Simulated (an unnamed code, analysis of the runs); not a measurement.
# Scatterers in a linear Tc chain, part 3 of 4

Which defect blocks the current most, and in which spin?

unnamed code; DFT PBE, plane waves, PAW; relaxation of a chain's period (the session's first sound run).

So far. Step 3 (The wire at its relaxed period): At the computed energy nearest the Fermi level there are 6 channels a spin, and the thermal average gives 6.00 G₀. Step 4 (Relaxation of the scattering region): The largest force component on a free atom ends at 0.028 eV/Å, under the limit of 0.03. Li ends nearest to Tc at 2.54 Å, Tc at 3.01 Å and Tc at 3.01 Å. 3 atoms of the wire itself, hydrogen apart, moved by over 0.45 Å, up to 0.96 Å.

## (5) Transmission, 13 atoms, defect Li placed at the side, top site, PAW set dft+soft 2

This step: DFT PBE, plane waves, PAW; transmission of a junction in a chain (unnamed code).

The cell is now read as a scatterer between two semi-infinite leads, named by two sites one period apart. The scattering states in its self-consistent potential are matched to the leads' states at each energy. One point across is taken, as for a wire in vacuum.

input.yaml

```yaml
crystal:
  lattice:
    - [7.5, 0.0, 0.0]
    - [0.0, 7.5, 0.0]
    - [0.0, 0.0, 26.0229557235]
  atoms:
    - { symbol: Tc, position: [0.5, 0.5, 0.0] }
    - { symbol: Tc, position: [0.5, 0.5, 0.083333333] }
    - { symbol: Tc, position: [0.5, 0.5, 0.166666667] }
    - { symbol: Tc, position: [0.5, 0.5, 0.25] }
    - { symbol: Tc, position: [0.5, 0.6252553343, 0.3416838014] }
    - { symbol: Tc, position: [0.5, 0.5029102163, 0.4125045417] }
    - { symbol: Tc, position: [0.5, 0.4257049697, 0.5] }
    - { symbol: Tc, position: [0.5, 0.5029102163, 0.5874954583] }
    - { symbol: Tc, position: [0.5, 0.6252553343, 0.6583161986] }
    - { symbol: Tc, position: [0.5, 0.5, 0.75] }
    - { symbol: Tc, position: [0.5, 0.5, 0.833333333] }
    - { symbol: Tc, position: [0.5, 0.5, 0.916666667] }
    - { symbol: Li, position: [0.5, 0.7650074562, 0.5] }
kpoints:
  mp_grid: { grid: [1, 1, 5] }
scf:
  occupations: { method: fermi_dirac, width: 0.05 }
hamiltonian:
  xc: pbe
output:
  transmission:
    e_range: [-2, 2]
    de: 0.035
    kmesh: [1, 1]
    reduced_basis: true
    leads: [[11, 0]]
  dos: { projected: true, e_range: [-4, 3] }
  write_potential: true
  write_density: true
  volumetric_format: npy
  elf: true
```

Run with:

```sh
$ dft run input.yaml --threads 4 --pin off --max-ram 8192MiB --backend cpu --events-out ev --progress --plain --runs-dir out
```

Numbers of over 12 decimals in the logs are rounded to 6 here.

The log of the run:

```text
[...]
Crystal: 13 atoms, lattice volume = 1463.791 Å³
Basis set: ecut = 500 eV, 37295 PW (Γ)
Bands: 110, of which v1, the nominal top of the filled ones, is band 92 counted from 1 (91 counted from 0)
Symmetry: 4 space group operations
[...]
k-points: 3 of 5
[...]
SCF iter   1: F=—  HF=-64945.805942 eV  |F-HF|=—  |Δ(HF+E_count)|=         —  Δρ=4.01e-2  dr2=6.69e1  ethr=3.10e-3  ⟨swp⟩=6.0  Hψ=1168  notcnv=0
[...]
SCF iter  13: F=-64931.671383 eV  HF=-64931.671383 eV  |F-HF|=1.03e-8  |Δ(HF+E_count)|=   6.86e-8  Δρ=7.53e-7  dr2=2.29e-8  ethr=5.46e-11  ⟨swp⟩=9.0  Hψ=927  notcnv=0
SCF 1 converged in 13 iterations: F = -64931.671383 eV  dr2 = 2.29e-8
[...]
transmission: 36 of 216 steps passed
transmission: 72 of 216 steps passed
[...]
transmission: 216 of 216 steps passed
WARN: The output density's exchange-correlation potential varies sharply where the density is thin. Do not read a vacuum level from v_tot or v_xc, or from such a field of the output density. On a cell that repeats whose density bears no net charge and no dipole along the vacuum's axis use v_es (v_loc + v_h of the components); under efield.dipole_correction with no amplitude use v_es + v_field, which holds any externa [...]
SCF converged after 13 iterations
Free energy (F): -64931.671383 eV
[...]
Internal energy: -64931.414492 eV  (E = F + TS)
E sigma→0 (E₀):  -64931.542937 eV
Entropy (-TS):   -0.256891 eV (-19.761 meV/atom)
Fermi energy:    -1.211184 eV
[...]
--- Band table (eV) ---
  k-point 0: bands = [... 88 lower, -1.4970, -1.4109, -1.2382, -1.1650, -1.1437, -1.0560, -0.9887, -0.8430, ... 14 higher]
  k-point 1: bands = [... 88 lower, -1.4471, -1.3355, -1.2503, -1.2228, -1.1941, -1.0834, -0.8985, -0.8625, ... 14 higher]
  k-point 2: bands = [... 88 lower, -1.4274, -1.3822, -1.2285, -1.1997, -1.1923, -1.1127, -0.9840, -0.9297, ... 14 higher]
--- Transmission ---
  basis      : 593 plane waves across, 36 finite elements along
  points     : 1, standing for a mesh of 1 x 1
  unconverged: the k-mesh may be too coarse, since an axis without vacuum has one point: set a kmesh with more there, and mesh_tolerance
[...]
crystal 0  : Tc1, at the sites [11, 0], period 2.1686 Å, over 15.18 Å; its Hamiltonian steps by up to 53.6 meV: too much for a lead, lay more layers or, if its atoms are ordered, name the step of that order
[...]
filled         : 34.0 meV over the level at which it is neutral
    channels       : 6.000000e0 a spin
[...]
junction   : crystal 0 to crystal 0, 0.54 to 24.40 Å
    transmission   : 2.180096e0 a spin
    error estimate : 5.859657e-4 a spin from the reduction of the transverse basis, at the most 6.453506e-3 at -0.705000 eV
    conductance    : 3.0336e14 S/m² at 300 K (3.0356e14 on every other energy)
    error estimate : 0.1 % from the energy spacing and 0.0 % from band edges of the leads and from resonances (wavevectors taken as independent; lower de), 0.0 % from the reduction of the transverse basis, 3.7 % from the steps of its leads' Hamiltonians or their offsets (lay more layers), 0.1 % from the distance to neutral
    resistance     : 2.0864e-3 Ω µm² beyond half of each lead's own
```

Run time: 90 s. Hardware: 4 threads of Arm Neoverse V1, shared host; peak memory 2.9 GiB.

Numbers from this step:

```
energy at zero smearing                                      : -64931.5429 eV
transmission at the energy nearest the Fermi level, one spin : 2.180
step of the lead's Hamiltonian                               : 53.6 meV
conductance of the junction                                  : 2.202 G₀
```

Transmission, one spin against energy, zero at the Fermi level:

| energy (eV) | transmission, one spin |
| --- | --- |
| -2.00 | 0.914 |
| -1.90 | 1.02 |
| -1.79 | 1.02 |
| -1.69 | 0.957 |
| -1.58 | 0.824 |
| -1.48 | 0.859 |
| -1.37 | 1.45 |
| -1.23 | 1.56 |
| -1.12 | 1.76 |
| -1.02 | 2.03 |
| -0.92 | 2.57 |
| -0.88 | 3.17 |
| -0.81 | 2.36 |
| -0.70 | 1.55 |
| -0.60 | 2.04 |
| -0.49 | 2.32 |
| -0.39 | 2.60 |
| -0.28 | 1.46 |
| -0.25 | 2.96 |
| -0.18 | 2.53 |
| -0.07 | 2.20 |
| -0.01 | 2.18 |
| 0.07 | 2.25 |
| 0.17 | 2.47 |
| 0.28 | 2.70 |
| 0.34 | 2.77 |
| 0.38 | 2.76 |
| 0.48 | 2.37 |
| 0.59 | 1.51 |
| 0.69 | 1.17 |
| 0.80 | 1.65 |
| 0.91 | 1.38 |
| 1.01 | 1.94 |
| 1.11 | 1.34 |
| 1.22 | 1.21 |
| 1.36 | 1.37 |
| 1.47 | 1.54 |
| 1.57 | 1.69 |
| 1.68 | 1.73 |
| 1.78 | 1.64 |
| 1.89 | 1.65 |
| 1.99 | 2.05 |

Table of open channels of the lead, one spin by energy, zero at the Fermi level:

| energy (eV) | open channels of the lead, one spin |
| --- | --- |
| -2.00 | 3 |
| -1.90 | 3 |
| -1.79 | 3 |
| -1.69 | 3 |
| -1.58 | 3 |
| -1.48 | 4 |
| -1.37 | 6 |
| -1.23 | 6 |
| -1.12 | 6 |
| -1.02 | 6 |
| -0.92 | 6 |
| -0.81 | 6 |
| -0.70 | 4 |
| -0.60 | 6 |
| -0.49 | 6 |
| -0.39 | 6 |
| -0.28 | 4 |
| -0.18 | 6 |
| -0.07 | 6 |
| -0.01 | 6 |
| 0.07 | 6 |
| 0.17 | 6 |
| 0.28 | 6 |
| 0.38 | 6 |
| 0.48 | 6 |
| 0.59 | 6 |
| 0.69 | 6 |
| 0.80 | 4 |
| 0.91 | 4 |
| 1.01 | 4 |
| 1.11 | 4 |
| 1.22 | 4 |
| 1.36 | 4 |
| 1.47 | 4 |
| 1.57 | 4 |
| 1.68 | 4 |
| 1.78 | 4 |
| 1.89 | 4 |
| 1.99 | 4 |

Projected DOS an atom over height of the atomic layer and energy from the Fermi level. Layers: Tc Tc Tc Tc Tc Tc LiTc Tc Tc Tc Tc Tc (hydrogen named only where alone); broadened by a Gaussian of 0.15 eV, since few k-points sample the long cell.

Ten even steps from '0' (0.05 states/eV) to '9' (4.26 states/eV), each cell a mean:
```
012221012221
111232023211
432254145223
765454245456
456645254665
634834143843
543843334834
262742424726
544643434644
746674547664
589766366798
897556265579
232343134323
000122122100
000001110000
402300000320
502401010420
000000000000
011033033011
024168086142
013157175131
000022022000
```
Columns: height of the atomic layer (Å) from 0 to 23.9 (not evenly spaced); rows upwards: energy from the Fermi level (eV) from -3.98 to 1.47.

ELF in the cb plane at fractional x = 0.500, with atoms of Tc and Li within 0.2 Å of it. It is the smooth field of the valence electrons, not physical close to the nuclei.

Ten even steps from '0' (0.02 × 1e-1) to '9' (9.93 × 1e-1), each cell a mean:
```
00000000001100000000000000000000011000000000
00000000011110011221000000221100111100000000
00011111111111112331014200332111111111111100
11111221111111123441079810443211111111221111
23222232123321234452089811544321233212332223
33322232246652343343126303433432566422322234
34322233366564332235411135322334655643322224
33345432364364345324543354235434634642245433
43467643357653566633333333366653567532467643
53562663334433652642356532473464344333562563
53565752332333665742575652475663332332575653
33356631233332366533562663346642333321366533
23223211123321122233477753322211233211123223
23221111112211111232245422322111122111111223
23221110011111112332111112332111111100011223
22211100000011112221100011232111100000011122
11111000000001112211000001122111000000001111
00000000000000111110000000011110000000000000
00000000000000000000000000000000000000000000
00000000000000000000000000000000000000000000
```
Columns run along c (16.0 Å, from fractional 0.19 to 0.81 of the cell), rows up along b (7.5 Å). Atoms in or near the plane, at fractional coordinates: Tc at (0.25, 0.50), Tc at (0.34, 0.63), Tc at (0.41, 0.50), Tc at (0.50, 0.43), Tc at (0.59, 0.50), Tc at (0.66, 0.63), Tc at (0.75, 0.50), Li at (0.50, 0.77).

Electrostatic potential energy in the cb plane at fractional x = 0.500, with atoms of Tc and Li within 0.2 Å of it. With pseudopotentials it is smooth inside the atoms' cores, unlike the true potential.

Values in eV, 11 rows by 16 columns, each cell a mean:
```
   4    4    3    3    2    3    2   -1   -2    1    2    3    2    3    3    4
   4    4    3    1    1    2    1   -6  -12    0    2    2    0    2    3    4
   3    3    2  -10  -11    1    1  -13  -28    0    2   -4  -15   -1    3    3
   0   -3   -2  -62  -73   -6   -2   -3   -8   -1   -4  -32  -98  -10   -3   -1
 -15  -64  -20  -60  -72  -54  -38   -4   -7  -12  -70  -40  -95  -13  -59  -26
 -30 -115  -38   -7  -12  -91  -70  -38  -72  -26 -120  -25  -11   -8 -107  -53
  -9  -36  -10    2    0  -26  -20  -52  -95  -11  -35   -5    2   -2  -33  -15
   1   -1    1    3    3    0    0  -10  -20   -1   -1    2    3    2   -1    1
   3    3    3    3    3    3    2    0    0    2    2    3    3    3    3    3
   4    3    3    3    3    3    2    2    1    2    3    3    3    3    3    3
   4    3    3    3    3    3    2    1    1    2    3    3    3    3    3    4
```
Columns run along c (16.0 Å, from fractional 0.19 to 0.81 of the cell; values clipped at the 3rd and 97th percentile), rows up along b (7.5 Å). Atoms in or near the plane, at fractional coordinates: Tc at (0.25, 0.50), Tc at (0.34, 0.63), Tc at (0.41, 0.50), Tc at (0.50, 0.43), Tc at (0.59, 0.50), Tc at (0.66, 0.63), Tc at (0.75, 0.50), Li at (0.50, 0.77).

Valence density in the cb plane at fractional x = 0.500, with atoms of Tc and Li within 0.2 Å of it. It is the smooth field of the valence electrons, not physical close to the nuclei.

Ten even steps from '0' (0.0 e/Å³) to '9' (7.6 e/Å³), each cell a mean:
```
00000000000000000000000000000000000000000000
00000000000000000000000000000000000000000000
00000000000000000000000000000000000000000000
00000000000000000000014100000000000000000000
00000000000000000000039400000000000000000000
00000000014420000000013100000000244100000000
00000000148961000000000000000001598510000000
00012100159872122100000000012212699610012100
21257520036742368410000000147731377310157520
31388830001111598720134310278951111000388841
21279820000001389621279831159841000000279731
10124310000000134200388831023310000000024310
00000000000000000000157520000000000000000000
00000000000000000000012100000000000000000000
00000000000000000000000000000000000000000000
00000000000000000000000000000000000000000000
00000000000000000000000000000000000000000000
00000000000000000000000000000000000000000000
00000000000000000000000000000000000000000000
00000000000000000000000000000000000000000000
```
Columns run along c (16.0 Å, from fractional 0.19 to 0.81 of the cell), rows up along b (7.5 Å). Atoms in or near the plane, at fractional coordinates: Tc at (0.25, 0.50), Tc at (0.34, 0.63), Tc at (0.41, 0.50), Tc at (0.50, 0.43), Tc at (0.59, 0.50), Tc at (0.66, 0.63), Tc at (0.75, 0.50), Li at (0.50, 0.77).

By hand: the program gives 3.0336 × 10^14 S/m² over the cell's cross-section of 56.25 Å² = 5.625 × 10^-19 m², so one cell conducts 1.706 × 10^-4 S. Divided by G0 = 2e²/h = 7.748 × 10^-5 S this is 2.20 G0, a resistance of 5.86 kΩ.

The conductance is 2.20 G₀, with 6 channels a spin open in the lead. The lead's Hamiltonian steps by 53.6 meV, which the program calls too much for a lead.

## (6) Conductance and thermopower from T(E), 13 atoms

This step: Landauer integrals over the computed T(E), interpolated linearly between its energies (analysis of the runs above).

Conductance and thermopower are moments of T(E) over the thermal window; sliding the window along E stands for a gate that leaves T(E) rigid.

Numbers from this step:

```yaml
conductance_at_300_k_interpolated_from_t_e: 2.204 G₀
thermopower_at_300_k: -1.132 μV/K
lorenz_number_over_l0: 1.029
```

T(E) held rigid; rough near sharp steps of T(E). Conductance at 300 K against shift of the leads' level:

| shift of the leads' level (eV) | conductance at 300 K (G₀) |
| --- | --- |
| -1.6 | 0.853 |
| -1.4 | 1.22 |
| -1.2 | 1.63 |
| -1.0 | 2.14 |
| -0.8 | 2.38 |
| -0.6 | 2.05 |
| -0.4 | 2.52 |
| -0.2 | 2.57 |
| 0.0 | 2.20 |
| 0.2 | 2.54 |
| 0.4 | 2.67 |
| 0.6 | 1.51 |
| 0.8 | 1.51 |
| 1.0 | 1.72 |
| 1.2 | 1.24 |
| 1.4 | 1.44 |
| 1.6 | 1.70 |

T(E) held rigid; rough near sharp steps of T(E). Table of thermopower at 300 K by shift of the leads' level:

| shift of the leads' level (eV) | thermopower at 300 K (μV/K) |
| --- | --- |
| -1.65 | 8.66 |
| -1.55 | 1.97 |
| -1.40 | -24.0 |
| -1.30 | -7.05 |
| -1.20 | -8.95 |
| -1.10 | -9.43 |
| -0.95 | -16.4 |
| -0.85 | 9.26 |
| -0.75 | 16.7 |
| -0.65 | -5.50 |
| -0.50 | -9.48 |
| -0.40 | 0.0245 |
| -0.30 | 0.471 |
| -0.15 | 9.03 |
| -0.05 | 2.39 |
| 0.05 | -3.85 |
| 0.15 | -6.53 |
| 0.30 | -2.49 |
| 0.40 | 6.25 |
| 0.50 | 21.8 |
| 0.65 | 14.1 |
| 0.75 | -14.1 |
| 0.85 | 2.35 |
| 0.95 | -12.1 |
| 1.10 | 18.4 |
| 1.20 | 3.21 |
| 1.30 | -6.39 |
| 1.40 | -8.02 |
| 1.55 | -4.91 |
| 1.65 | -0.221 |

The two levels move by half the bias each and T(E) is held rigid. Current from the zero-bias T(E) against bias:

| bias (V) | current from the zero-bias T(E) (μA) |
| --- | --- |
| 0.000 | 0 |
| 0.100 | 17.1 |
| 0.200 | 34.6 |
| 0.300 | 52.9 |
| 0.400 | 72.2 |
| 0.500 | 92.2 |
| 0.600 | 112 |
| 0.700 | 131 |
| 0.800 | 152 |
| 0.900 | 171 |
| 1.000 | 190 |
| 1.100 | 206 |
| 1.200 | 221 |
| 1.300 | 234 |
| 1.400 | 246 |
| 1.500 | 259 |
| 1.600 | 273 |
| 1.700 | 289 |
| 1.800 | 305 |
| 1.900 | 321 |
| 2.000 | 336 |

By hand, Mott's formula: S = −(π²k²T/3e) d ln T/dE, and π²k²T/3e = 7.33 μV/K × eV at 300 K. The computed T is 2.20 at -0.075 eV and 2.25 at +0.065 eV, so d ln T/dE ≈ 0.147 per eV and S ≈ -1.08 μV/K, against -1.13 from the integrals.

The thermopower is -1.13 μV/K. The Lorenz ratio is 1.03, where the Wiedemann-Franz law gives 1. Moving the level by up to 0.1 eV either way gives -5.7 to 6.5 μV/K.

[end of part 3 of 4]

[Logs are printed without paths, hosts, clocks, repeated set-up lines and the standing remarks that a program may print on its own settings, such as how far it seeks lower states.]

[Hosts, paths, dates, database ids (printed as entryN), source tags and the programs' standing remarks are cut or masked in the printed files.]
